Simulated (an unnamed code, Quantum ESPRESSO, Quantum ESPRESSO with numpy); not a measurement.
# RbLiH2 (invented, alpha-NaFeO2 type): Seebeck coefficient, 900 K against n-type doping, fitted and tested on a withheld row

System: RbLiH2 (invented, alpha-NaFeO2 type), 1 Li, 1 Rb and 2 H in the cell, space group R-3m. Cell as run: a = 6.364, b = 6.364, c = 6.364 Å, angles 31.9, 31.9, 31.9°, 4 atoms.

Method: DFT PBEsol, scalar-relativistic, plane waves, PseudoDojo norm-conserving pseudopotentials (Quantum ESPRESSO 7.5 and the unnamed code). Semilocal functionals usually give gaps that are too small, and light masses that are too light along with them. Spin–orbit coupling is left out, which can shift and split bands of the heavier elements. The structure was built on a prototype and is not known to exist; its stability against other structures was not tested. The cutoff lies under the value recommended for these files.

Boltzmann transport in rigid bands with a constant relaxation time, without phonon drag. Mean of the diagonal.

The table, with one value held back:

| n-type doping (cm⁻³) | Seebeck coefficient, 900 K (μV/K) |
| --- | --- |
| 1.000e17 | -927.3 |
| 1.000e18 | -728.9 |
| 3.000e18 | ? |
| 1.000e19 | -530.6 |
| 3.000e19 | -436.3 |
| 1.000e20 | -333.8 |
| 3.000e20 | -242.6 |
| 1.000e21 | -148.8 |

Fit the rows given and predict the Seebeck coefficient, 900 K at n-type doping = 3.000e18 cm⁻³.

**Law.** For a non-degenerate semiconductor the Seebeck coefficient moves by (k/e) ln 10 = 198 μV/K for each decade of carriers, a straight line in log10 n. Only rows with |S| over 200 μV/K (a picked bound, near the onset of degeneracy) and past any maximum of |S| are used. In symbols, S = c0 + c1 log10 n, with Seebeck coefficient, 900 K in μV/K.

**Fit.** Least squares on 6 rows: the means are 18.9923 for log10 n and -533.25 for the value; the sums about the means are Sxx = 8.40871 and Sxy = 1658.74. So c1 = Sxy/Sxx = 197.264 and c0 = -533.25 − c1 × 18.9923 = -4279.75.

| n-type doping (cm⁻³) | log10 n | computed | fit | computed − fit |
| --- | --- | --- | --- | --- |
| 1.000e17 | 17 | -927.3 | -926.26 | -1.04 |
| 1.000e18 | 18 | -728.9 | -729.00 | 0.10 |
| 1.000e19 | 19 | -530.6 | -531.73 | 1.13 |
| 3.000e19 | 19.477 | -436.3 | -437.64 | 1.34 |
| 1.000e20 | 20 | -333.8 | -334.47 | 0.67 |
| 3.000e20 | 20.477 | -242.6 | -240.38 | -2.22 |

The slope is 197 μV/K a decade, 99 % of the non-degenerate 198.

**Prediction.** At n-type doping = 3.000e18 cm⁻³, log10 n = 18.477, so the law predicts -634.90 μV/K. The computed value is -634.2 μV/K, 0.70 above the prediction (0.1 % of it). The row lies between fitted rows, so this is an interpolation. The miss is smaller than the rms residual of the fit, 1.26.

Wall times in the study that this comes from, which may hold more runs than are used here (Quantum ESPRESSO's pw.x, PBEsol, RbLiH2, 4 atoms, cutoff 74 Ry), all on 4 MPI ranks of Arm Neoverse V1, shared host:

| run | k-mesh | dense mesh | runs | wall time |
| --- | --- | --- | --- | --- |
| SCF | 6×6×6 | – | 1 | 17 s |
| cell relaxation | 9×9×9 | – | 1 | 13 min |
| SCF | 9×9×9 | – | 1 | 54 s |
| states at fixed density | 12×12×12 | 12×12×12 | 1 | 2.2 min |
| bands at fixed density | – | – | 2 | 41 s to 3.4 min each |

Each time is that of one step. Some steps read the files of earlier runs, which need not all be listed here.

[Hosts, paths, dates, database ids (printed as entryN), source tags and the programs' standing remarks are cut or masked in the printed files.]
